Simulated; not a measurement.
# Quasiparticle gap of SnO2 (2H monolayer)

Wanted: the gap of SnO2 (2H monolayer) with a many-body correction, and the time that it takes.

Main program and level: unnamed code; PBEsol, then G0W0 on it, plane waves, PAW.

## (1) The structure

The cell holds 3 atoms: 1 Sn and 2 O. Cell: a = 2.605 Å, b = 2.605 Å, c = 32.300 Å, α = 90.0°, β = 90.0°, γ = 120.0°. Vacuum lies along c.

The start is a generated structure, not a measured one. The Coulomb interaction is cut off across the vacuum.

The logs state that the PAW files were generated under PBE.

## (2) Relaxing the structure

The structure is relaxed first.

This step: DFT, PBEsol, plane waves, PAW; PAW set soft_1.

input.yaml reads:

```yaml
crystal:
  lattice:
    - [2.60473952, 0.0, 0.0]
    - [-1.30236976, 2.2557705946, 0.0]
    - [0.0, 0.0, 32.3]
  atoms:
    - { symbol: Sn, position: [0.3333333333, 0.6666666667, 0.5] }
    - { symbol: O, position: [0.6666666667, 0.3333333333, 0.5393685796] }
    - { symbol: O, position: [0.6666666667, 0.3333333333, 0.4606314204] }
  periodic: [true, true, false]
kpoints:
  mp_grid: { grid: [9, 9, 1] }
hamiltonian:
  xc: pbesol
  pseudopotentials: { kind: paw, paw: { folder: soft_1 }, xc_functional: pbe }
scf:
  occupations: { method: fermi_dirac, width: 0.02 }
relax:
  f_tol: 0.01
  max_steps: 100
  cell: {}
```

Run with:

```
$ dft run input.yaml --threads 8 --pin off --max-ram 17510MiB --backend cpu --events-out ev --progress --plain --runs-dir out
```

Numbers of over 12 decimals in the logs are rounded to 6 here.

The program printed:

```text
Engine: dft, aarch64-unknown-linux-gnu
Pseudopotentials: kind: paw
Pseudopotential: Sn, paw, valence charge 14, recommended cutoff 420 eV (normal), soft_1/Sn.paw
Pseudopotential: O, paw, valence charge 6, recommended cutoff 420 eV (normal), soft_1/O.paw
Functional definition: PBEsol
  exchange = pbesol_x
  correlation = pbesol_c
Crystal: 3 atoms, lattice volume = 189.785 Å³
Basis set: ecut = 420 eV, 3797 PW (Γ), exchange–correlation on 36×36×432 points (8 copies of the dense FFT grid, shifted against one another)
Bands: 17, of which v1, the nominal top of the filled ones, is band 13 counted from 1 (12 counted from 0)
Symmetry: 12 space group operations
Space group: P-6m2 (ITA 187), of the structure as read, at distance tolerance 5.7e-5 Å
k-points: 12 of 81 (time reversal used)
Non-local potential: Sn, projectors of the file, l = 0: 2, l = 1: 2, l = 2: 2, l = 3: 1
Non-local potential: O, projectors of the file, l = 0: 2, l = 1: 2, l = 2: 1
PAW form: soft (Blöchl's): semilocal exchange-correlation on the pseudo side does not see the compensation charge
PAW frozen core: Sn, regenerated for the run's functional, and the local potential with it (the file was generated under x = pbe(κ = 0.804, μ = 0.219515), c = pbe(β = 0.066725))
PAW frozen core: O, regenerated for the run's functional, and the local potential with it (the file was generated under x = pbe(κ = 0.804, μ = 0.219515), c = pbe(β = 0.066725))
PAW one-centre angular grid: Sn, 590 points (default); XC on 64 Gauss nodes
PAW one-centre angular grid: O, 110 points (default); XC on 64 Gauss nodes
Initial density: superposition of atomic densities (neutral atoms: chi_scale 0, normalization atom)
Initial wavefunctions: pseudopotential atomic-orbital guess
Functional: x = pbesol(κ = 0.804, μ = 0.123457), c = pbesol(β = 0.046)
SCF iter   1: F=—  HF=-7068.404361 eV  |F-HF|=—  |Δ(HF+E_count)|=         —  Δρ=6.72e-2  dr2=8.95e0  ethr=3.10e-3  ⟨swp⟩=21.9  Hψ=2727  notcnv=0
preconditioner: auto → Resta (q_TF=auto, 1.959 Å⁻¹)  ε∞=1.4  [insulator: Δε(μ)=3.730 eV  Ē_g=21.523 eV  σ=0.020 eV  W_gap=1.00  n_scr=20 (ndim 8)  ℏωp=13.7 eV  f_vac=0.816  D(μ)=0.00/eV (n_scr^D=0)  ε∞_Penn≈1.4  vacuum switching on, ρ_ref=3.4e-2 e/Å³]
SCF iter   2: F=—  HF=-7066.437530 eV  |F-HF|=—  |Δ(HF+E_count)|=    1.97e0  Δρ=3.46e-2  dr2=1.84e0  ethr=3.10e-3  ⟨swp⟩=7.8  Hψ=974  notcnv=0  defer=2
SCF iter   3: F=—  HF=-7065.960749 eV  |F-HF|=—  |Δ(HF+E_count)|=   4.77e-1  Δρ=1.01e-2  dr2=8.66e-2  ethr=3.10e-3  ⟨swp⟩=5.9  Hψ=707  notcnv=0
SCF iter   4: F=—  HF=-7065.954691 eV  |F-HF|=—  |Δ(HF+E_count)|=   6.06e-3  Δρ=1.33e-3  dr2=3.30e-3  ethr=3.33e-4  ⟨swp⟩=5.2  Hψ=592  notcnv=0
SCF iter   5: F=—  HF=-7065.954280 eV  |F-HF|=—  |Δ(HF+E_count)|=   4.11e-4  Δρ=2.68e-4  dr2=1.25e-4  ethr=1.27e-5  ⟨swp⟩=5.8  Hψ=675  notcnv=0  defer=1
SCF iter   6: F=—  HF=-7065.954300 eV  |F-HF|=—  |Δ(HF+E_count)|=   2.05e-5  Δρ=6.26e-5  dr2=3.38e-6  ethr=4.80e-7  ⟨swp⟩=3.7  Hψ=518  notcnv=0
SCF iter   7: F=—  HF=-7065.954397 eV  |F-HF|=—  |Δ(HF+E_count)|=   9.69e-5  Δρ=1.17e-5  dr2=1.73e-7  ethr=1.30e-8  ⟨swp⟩=3.8  Hψ=569  notcnv=0
SCF iter   8: F=-7065.954397 eV  HF=-7065.954397 eV  |F-HF|=1.00e-9  |Δ(HF+E_count)|=   2.50e-8  Δρ=1.75e-6  dr2=4.19e-9  ethr=3.85e-10  ⟨swp⟩=9.5  Hψ=1273  notcnv=0
SCF 1 converged in 8 iterations: F = -7065.954397 eV  dr2 = 4.19e-9
  greatest PAW one-centre occupation: 0.998 electrons in one spin orbital (limit 2), on the Sn atom at site 0 (counted from 0), in its partial waves of l = 2
relax step   1: F+E_penalty+E_count = -7065.95439744 eV  Δ(F+E_penalty+E_count) = +0.000e0 eV  max|allowed force component| = 1.864e0 eV/Å  Δτ_max = 0.0000 Å  P = +69.528 N/m  Ω = 189.785 Å³  fix = [c, alpha, beta]  reactions: c +0.000 N/m  (8 SCF iters, dr2 threshold 1.00e-7 eV, accepted)
[... from here on, the SCF cycles and remarks between the steps are left out ...]
relax step   2: F+E_penalty+E_count = -7067.90695158 eV  Δ(F+E_penalty+E_count) = -1.953e0 eV  max|allowed force component| = 6.741e-1 eV/Å  Δτ_max = 0.0068 Å  P = +39.288 N/m  Ω = 208.961 Å³  energy of the carried Pulay correction = -9.591e-3 eV  fix = [c, alpha, beta]  reactions: c +0.000 N/m  (7 SCF iters, dr2 threshold 3.00e-7 eV, accepted)
relax step   3: F+E_penalty+E_count = -7068.96918543 eV  Δ(F+E_penalty+E_count) = -1.062e0 eV  max|allowed force component| = 2.238e-1 eV/Å  Δτ_max = 0.0189 Å  P = +18.432 N/m  Ω = 228.883 Å³  energy of the carried Pulay correction = -1.863e-2 eV  fix = [c, alpha, beta]  reactions: c +0.000 N/m  (6 SCF iters, dr2 threshold 3.00e-7 eV, accepted)
relax step   4: F+E_penalty+E_count = -7069.36474812 eV  Δ(F+E_penalty+E_count) = -3.956e-1 eV  max|allowed force component| = 2.167e-1 eV/Å  Δτ_max = 0.0248 Å  P = +3.263 N/m  Ω = 249.352 Å³  energy of the carried Pulay correction = -2.707e-2 eV  fix = [c, alpha, beta]  reactions: c +0.000 N/m  (6 SCF iters, dr2 threshold 3.00e-7 eV, accepted)
relax step   5: F+E_penalty+E_count = -7069.37866692 eV  Δ(F+E_penalty+E_count) = -1.392e-2 eV  max|allowed force component| = 1.081e-1 eV/Å  Δτ_max = 0.0004 Å  P = +0.432 N/m  Ω = 253.724 Å³  energy of the carried Pulay correction = -2.878e-2 eV  fix = [c, alpha, beta]  reactions: c +0.000 N/m  (6 SCF iters, dr2 threshold 3.00e-7 eV, accepted)
relax step   6: F+E_penalty+E_count = -7069.37911945 eV  Δ(F+E_penalty+E_count) = -4.525e-4 eV  max|allowed force component| = 5.355e-3 eV/Å  Δτ_max = 0.0042 Å  P = +0.004 N/m  Ω = 254.270 Å³  energy of the carried Pulay correction = -2.899e-2 eV  fix = [c, alpha, beta]  reactions: c +0.000 N/m  (5 SCF iters, dr2 threshold 3.00e-7 eV, accepted)
relax step   7: F+E_penalty+E_count = -7069.58162799 eV  Δ(F+E_penalty+E_count) = -2.025e-1 eV  max|allowed force component| = 2.556e-2 eV/Å  Δτ_max = 0.0000 Å  P = +3.791 N/m  Ω = 254.270 Å³  fix = [c, alpha, beta]  reactions: c +0.000 N/m  stress off target by 3.79e0 N/m on what of the cell is left free  SCF on the basis re-selected at this cell (its energy is not comparable with the rows above)  (8 SCF iters)
relax step   8: F+E_penalty+E_count = -7069.60691872 eV  Δ(F+E_penalty+E_count) = -2.529e-2 eV  max|allowed force component| = 6.993e-3 eV/Å  Δτ_max = 0.0039 Å  P = +0.820 N/m  Ω = 260.618 Å³  energy of the carried Pulay correction = -2.498e-3 eV  fix = [c, alpha, beta]  reactions: c +0.000 N/m  (6 SCF iters, dr2 threshold 3.00e-7 eV, accepted)
relax step   9: F+E_penalty+E_count = -7069.60740902 eV  Δ(F+E_penalty+E_count) = -4.903e-4 eV  max|allowed force component| = 4.164e-3 eV/Å  Δτ_max = 0.0013 Å  P = -0.103 N/m  Ω = 262.760 Å³  energy of the carried Pulay correction = -3.465e-3 eV  fix = [c, alpha, beta]  reactions: c -0.000 N/m  (4 SCF iters, dr2 threshold 3.00e-7 eV, accepted)
relax step  10: F+E_penalty+E_count = -7069.60755567 eV  Δ(F+E_penalty+E_count) = -1.466e-4 eV  max|allowed force component| = 2.922e-4 eV/Å  Δτ_max = 0.0004 Å  P = +0.004 N/m  Ω = 262.501 Å³  energy of the carried Pulay correction = -3.345e-3 eV  fix = [c, alpha, beta]  reactions: c +0.000 N/m  (4 SCF iters, dr2 threshold 1.69e-8 eV, accepted)
relax step  11: F+E_penalty+E_count = -7069.61102508 eV  Δ(F+E_penalty+E_count) = -3.469e-3 eV  max|allowed force component| = 2.453e-4 eV/Å  Δτ_max = 0.0000 Å  P = +0.039 N/m  Ω = 262.501 Å³  fix = [c, alpha, beta]  reactions: c +0.000 N/m  stress off target by 3.94e-2 N/m on what of the cell is left free  SCF on the basis re-selected at this cell (its energy is not comparable with the rows above)  (6 SCF iters)
basis re-selected at this cell: Δ(F+E_penalty+E_count) = -3.469e-3 eV, ΔP = +0.036 N/m vs the last step (what re-selecting the basis moved, of the pressure what is left beyond the Pulay correction that the steps carried, after the strain that the cell walked since its last selection, with what the two solves' SCF thresholds leave and, on support functions, any second-order correction that the steps lacked; it is no m [...]
SCF converged after 6 iterations
Free energy (F): -7069.611025 eV
Harris-Foulkes:  -7069.611025 eV  (|F-HF|=4.37e-10)
Internal energy: -7069.611025 eV  (E = F + TS)
E sigma→0 (E₀):  -7069.611025 eV
Fermi energy:    -8.149520 eV
--- Per-component energies (eV) ---
  E_band       = -527.343745
  E_kinetic    = 504.384281
  E_local      = -53998.257289  (includes V_loc(G=0)·N_el)
  E_nonlocal   = 252.159777
  E_hartree    = 26693.943474
  E_xc         = -265.098149
  E_vxc        = -260.752813  (∫ρ·V_xc dr)
  E_paw        = -4611.728065  (= ΣΔE_a)
  E_vpaw       = -412.766339  (= ΣTr[D̂ρ^β])
  E_aug_tail   = 0.001714  (compensation charges beyond the density's cutoff)
  E_ewald      = 24354.627817
  E_core_change = 0.355415  (= ΣΔE_core)
  E_smearing   = -0.000000  (= −TS)
  E_closure    = 0.000000  (closes the sum)
  Σ components = -7069.611025   (vs F -7069.611025, Δ=0.00e0)
--- Forces (eV/Å), atoms counted from 1 ---
  atom   1  Sn     0.00000000    -0.00000000     0.00000000
  atom   2  O     -0.00000000     0.00000000     0.00024531
  atom   3  O     -0.00000000     0.00000000    -0.00024531
  max |Σ_I F_I| component: 5.55e-17 eV/Å
--- 2D stress c σ (N/m, compression-positive) ---
        0.039446      -0.000000      -0.000000
       -0.000000       0.039446       0.000000
       -0.000000       0.000000       0.000000
  P = ½ c Tr σ = 0.0394 N/m
--- Relaxed structure (9 steps of the walk, 9 accepted, 2 SCFs on fresh bases) ---
  F+E_penalty+E_count = -7069.61102508 eV   max|allowed force component| = 2.453e-4 eV/Å   (the final SCF, on the basis selected at the relaxed cell)
  cell:  # Å, volume = 262.5009 Å³
    - [3.063366, 2.5458872089327402e-17, 0]
    - [-1.531683, 2.652953, 0]
    - [0, 0, 32.3]
  atoms:
    - { symbol: Sn, position: [0.333333, 0.666667, 0.500000] }
    - { symbol: O, position: [0.666667, 0.333333, 0.537803] }
    - { symbol: O, position: [0.666667, 0.333333, 0.462197] }
```

Elapsed: 6.4 s, on 8 threads of Arm Neoverse V2, shared host; peak memory 0.6 GiB.

The steps of the relaxation:

| step | energy less that of the first step (eV) | largest force component (eV/Å) | volume (Å³) |
| --- | --- | --- | --- |
| 1 | 0.0000 | 1.8638 | 189.79 |
| 2 | -1.9526 | 0.6741 | 208.96 |
| 3 | -3.0148 | 0.2238 | 228.88 |
| 4 | -3.4104 | 0.2167 | 249.35 |
| 5 | -3.4243 | 0.1081 | 253.72 |
| 6 | -3.4247 | 0.0054 | 254.27 |
| 7* | -3.6272 | 0.0256 | 254.27 |
| 8 | -3.6525 | 0.0070 | 260.62 |
| 9 | -3.6530 | 0.0042 | 262.76 |
| 10 | -3.6532 | 0.0003 | 262.50 |
| 11* | -3.6566 | 0.0002 | 262.50 |

Relaxation steps marked * repeat the geometry before them on a plane-wave basis chosen anew for their cell, so energy and pressure can jump there.

The run keeps the 12 symmetry operations that it works with, so distortions that break them were not tested.

| cell as run | before | after | change |
| --- | --- | --- | --- |
| a (Å) | 2.605 | 3.063 | +17.6 % |
| b (Å) | 2.605 | 3.063 | +17.6 % |

The atoms that moved most (Å, along periodic axes as changes of fractional coordinates times the final cell, across vacuum about the mean position):

| atom | dx | dy | dz | length |
| --- | --- | --- | --- | --- |
| O2 | 0.000 | 0.000 | -0.051 | 0.051 |
| O3 | 0.000 | 0.000 | 0.051 | 0.051 |

Final coordinates:

```cif
data_structure
_symmetry_space_group_name_H-M 'P 1'
_symmetry_Int_Tables_number 1
_cell_length_a 3.0634
_cell_length_b 3.0634
_cell_length_c 32.3000
_cell_angle_alpha 90.000
_cell_angle_beta 90.000
_cell_angle_gamma 120.000
_cell_volume 262.50
loop_
_atom_site_label
_atom_site_type_symbol
_atom_site_fract_x
_atom_site_fract_y
_atom_site_fract_z
_atom_site_occupancy
Sn1 Sn 0.33333 0.66667 0.50000 1
O2 O 0.66667 0.33333 0.53780 1
O3 O 0.66667 0.33333 0.46220 1
```

## (3) Bands along the symmetry lines

Levels along a band path and on the mesh show where this functional puts the band edges.

The cell differs from the one that the last finished run ended in (c 32.300 → 28.100 Å).

input.yaml reads:

```yaml
crystal:
  lattice:
    - [3.0633657874, 0.0, 0.0]
    - [-1.5316828937, 2.652952593, 0.0]
    - [0.0, 0.0, 28.1]
  atoms:
    - { symbol: Sn, position: [0.3333333333, 0.6666666667, 0.5] }
    - { symbol: O, position: [0.6666666667, 0.3333333333, 0.5434533073] }
    - { symbol: O, position: [0.6666666667, 0.3333333333, 0.4565466927] }
  periodic: [true, true, false]
kpoints:
  mp_grid: { grid: [9, 9, 1] }
  band_path:
    path:
      - [0, 0, 0]
      - [0.5, 0, 0]
      - [0.3333333333333, 0.3333333333333, 0]
      - [0, 0, 0]
    npoints: 10
hamiltonian:
  xc: pbesol
  pseudopotentials: { kind: paw, paw: { folder: soft_1 }, xc_functional: pbe }
scf:
  occupations: { method: fermi_dirac, width: 0.02 }
  n_extra_bands: 5
output:
  eigenvalues: true
  forces: true
  stress: true
  write_density: true
  write_potential: true
  elf: true
  volumetric_format: npy
```

The program printed:

```text
[...]
Crystal: 3 atoms, lattice volume = 228.368 Å³
Basis set: ecut = 420 eV, 4437 PW (Γ), exchange–correlation on 48×48×384 points (8 copies of the dense FFT grid, shifted against one another)
Bands: 18, of which v1, the nominal top of the filled ones, is band 13 counted from 1 (12 counted from 0)
Symmetry: 12 space group operations
[...]
k-points: 12 of 81 (time reversal used)
[...]
SCF iter   1: F=—  HF=-7072.195726 eV  |F-HF|=—  |Δ(HF+E_count)|=         —  Δρ=5.87e-2  dr2=9.59e0  ethr=3.10e-3  ⟨swp⟩=13.3  Hψ=1974  notcnv=0
[...]
SCF iter   7: F=-7069.611107 eV  HF=-7069.611106 eV  |F-HF|=1.70e-7  |Δ(HF+E_count)|=   9.99e-6  Δρ=3.91e-6  dr2=2.46e-8  ethr=3.85e-10  ⟨swp⟩=28.9  Hψ=2995  notcnv=0
SCF 1 converged in 7 iterations: F = -7069.611107 eV  dr2 = 2.46e-8
[...]
NSCF: frozen V_eff on 31 k-points
WARN: The output density's exchange-correlation potential varies sharply where the density is thin. Do not read a vacuum level from v_tot or v_xc, or from such a field of the output density. On a cell that repeats whose density bears no net charge and no dipole along the vacuum's axis use v_es (v_loc + v_h of the components); under efield.dipole_correction with no amplitude use v_es + v_field, which holds any externa [...]
SCF converged after 7 iterations
Free energy (F): -7069.611107 eV
[...]
Internal energy: -7069.611107 eV  (E = F + TS)
E sigma→0 (E₀):  -7069.611107 eV
Fermi energy:    -8.149347 eV
[...]
--- Forces (eV/Å), atoms counted from 1 ---
  atom   1  Sn    -0.00000000     0.00000000     0.00000000
  atom   2  O      0.00000000    -0.00000000     0.00038874
  atom   3  O      0.00000000    -0.00000000    -0.00038874
  max |Σ_I F_I| component: 1.85e-17 eV/Å
--- 2D stress c σ (N/m, compression-positive) ---
        0.039884       0.000000       0.000000
        0.000000       0.039884       0.000000
        0.000000       0.000000       0.000000
  P = ½ c Tr σ = 0.0399 N/m
--- Band table (eV; the first three rows and the last of 12) ---
  k-point 0: bands = [... 9 lower, -9.8903, -9.3345, -9.3345, -9.2366, -7.8188, -2.6919, -0.2640 (-0.2712°), -0.0530, ... 1 higher]
  k-point 1: bands = [... 9 lower, -10.0631, -9.8086, -9.3549, -9.1593, -7.1233, -2.0973, -0.0409 (-0.0464°), 0.2091, ... 1 higher]
  k-point 2: bands = [... 9 lower, -10.7872, -10.4840, -9.4062, -8.9703, -6.0644, -1.0384, -0.8105 (-0.8105°), 0.7143, ... 1 higher]
  k-point 11: bands = [... 9 lower, -11.9047, -11.6040, -10.5058, -8.5110, -3.6576, -3.5801, 1.4827, 2.0860, ... 1 higher]
  ° read free of the cell's end (the report's vacuum.weakly_bound_levels)
```

The job ended after 1.7 s (8 threads; peak memory 0.59 GiB).

This step gave:

* filled bands: 13
* gap: 0.6922 eV
* valence top at: K
* conduction bottom at: Γ
* least direct gap: 1.418 eV
* cell height: 28.10 Å
* thickness between outer atoms: 2.442 Å
* ionisation potential (top face): 8.511 eV
* electron affinity (top face): 7.819 eV

Over mesh and path the gap is 0.692 eV, from k = (0.333, 0.333, 0.000) to k = Γ. The least direct gap found is 1.418 eV, at k = Γ. The program's warnings for this run: xc potential rough in thin density.

The electronic bands at the labelled points (eV, zero at the top of the highest nominally filled band):

| point | band 10 | band 11 | band 12 | band 13 | band 14 | band 15 | band 16 | band 17 |
| --- | --- | --- | --- | --- | --- | --- | --- | --- |
| Γ | -1.38 | -0.82 | -0.82 | -0.73 | 0.69 | 5.82 | 8.25 | 8.46 |
| halfway | -2.53 | -2.09 | -0.91 | -0.40 | 2.68 | 6.99 | 8.04 | 9.47 |
| M | -3.57 | -2.75 | -0.99 | -0.07 | 3.94 | 4.49 | 9.54 | 10.76 |
| halfway | -3.62 | -3.09 | -1.48 | -0.04 | 4.52 | 4.74 | 10.11 | 10.16 |
| K | -3.39 | -3.09 | -1.99 | 0.00 | 4.85 | 4.93 | 9.99 | 10.60 |
| halfway | -2.75 | -2.71 | -1.11 | -0.31 | 3.14 | 6.79 | 8.59 | 9.37 |
| Γ | -1.38 | -0.82 | -0.82 | -0.73 | 0.69 | 5.82 | 8.25 | 8.46 |

The electronic bands as a text plot (rows in eV, shown from -8.0 to 6.7 only):

```
    6.4 |   ++      ++                            ++       ++
    5.8 |+++          ++                       +++           ++++
    5.2 |               ++          +++++++++++
    4.5 |                 +++++++++++++++++++++
    3.9 |                 ++++++               +++
    3.3 |           ++++++                        ++++
    2.7 |         ++                                  +++
    2.1 |       ++                                       ++
    1.5 |   ++++                                           ++
    0.9 |+++                                                 ++++
    0.3 |                          **********
   -0.3 |     *********************          ****************
   -1.0 |*************************                  *************
   -1.6 |*******                  ****       *******     ********
   -2.2 |   ************              *******         ***  **
   -2.8 |       ******  ************  *****       *********
   -3.4 |         **************  ********************
   -4.0 |                 **********           ***
   -4.6 |                           **       **
   -5.2 |                             *******
   -5.9 |***********                                  ***********
   -6.5 |           ****              ****************
   -7.1 |               **************
   -7.7 |
         Γ                   M           K                      Γ
```

Valence density in the ca plane at fractional y = 0.333, with atoms of O within 0.2 Å of it. It is the smooth field of the valence electrons, not physical close to the nuclei.

Values in e/Å³, 5 rows by 16 columns, each cell a mean:
```
0.0 0.0 0.0 0.0 0.0 0.0 0.1 1.6 0.5 1.1 1.0 0.0 0.0 0.0 0.0 0.0
0.0 0.0 0.0 0.0 0.0 0.0 0.4 5.4 0.9 3.0 3.4 0.1 0.0 0.0 0.0 0.0
0.0 0.0 0.0 0.0 0.0 0.0 0.2 1.7 0.5 1.2 1.1 0.0 0.0 0.0 0.0 0.0
0.0 0.0 0.0 0.0 0.0 0.0 0.0 0.2 0.5 0.4 0.1 0.0 0.0 0.0 0.0 0.0
0.0 0.0 0.0 0.0 0.0 0.0 0.0 0.2 0.5 0.3 0.1 0.0 0.0 0.0 0.0 0.0
```
Columns run along c (16.0 Å, from fractional 0.19 to 0.76 of the cell), rows up along a (3.1 Å). Atoms in or near the plane, at fractional coordinates: O at (0.54, 0.67), O at (0.46, 0.67).

ELF in the ca plane at fractional y = 0.333, with atoms of O within 0.2 Å of it. It is the smooth field of the valence electrons, not physical close to the nuclei.

Values, 5 rows by 16 columns, each cell a mean:
```
0.00 0.00 0.00 0.00 0.00 0.05 0.49 0.75 0.34 0.57 0.73 0.26 0.01 0.00 0.00 0.00
0.00 0.00 0.00 0.00 0.00 0.10 0.68 0.65 0.39 0.58 0.77 0.41 0.02 0.00 0.00 0.00
0.00 0.00 0.00 0.00 0.00 0.05 0.50 0.75 0.34 0.57 0.73 0.26 0.01 0.00 0.00 0.00
0.00 0.00 0.00 0.00 0.00 0.00 0.08 0.25 0.22 0.24 0.19 0.03 0.00 0.00 0.00 0.00
0.00 0.00 0.00 0.00 0.00 0.00 0.07 0.22 0.22 0.23 0.17 0.03 0.00 0.00 0.00 0.00
```
Columns run along c (16.0 Å, from fractional 0.19 to 0.76 of the cell), rows up along a (3.1 Å). Atoms in or near the plane, at fractional coordinates: O at (0.54, 0.67), O at (0.46, 0.67).

[end of part 1 of 2]

[Paths, hosts, dates, memory and timing lines, banners, echoed tables and standing remarks are left out of the program output.]

[Logs are printed without paths, hosts, clocks, repeated set-up lines and the standing remarks that a program may print on its own settings, such as how far it seeks lower states.]

[Runs of the session that timed out or met a known fault of the program may be left out.]

[Cells called generated may have been cut or substituted from an entry of the Crystallography Open Database or the Materials Project.]

[Hosts, paths, dates, database ids (printed as entryN), source tags and the programs' standing remarks are cut or masked in the printed files.]
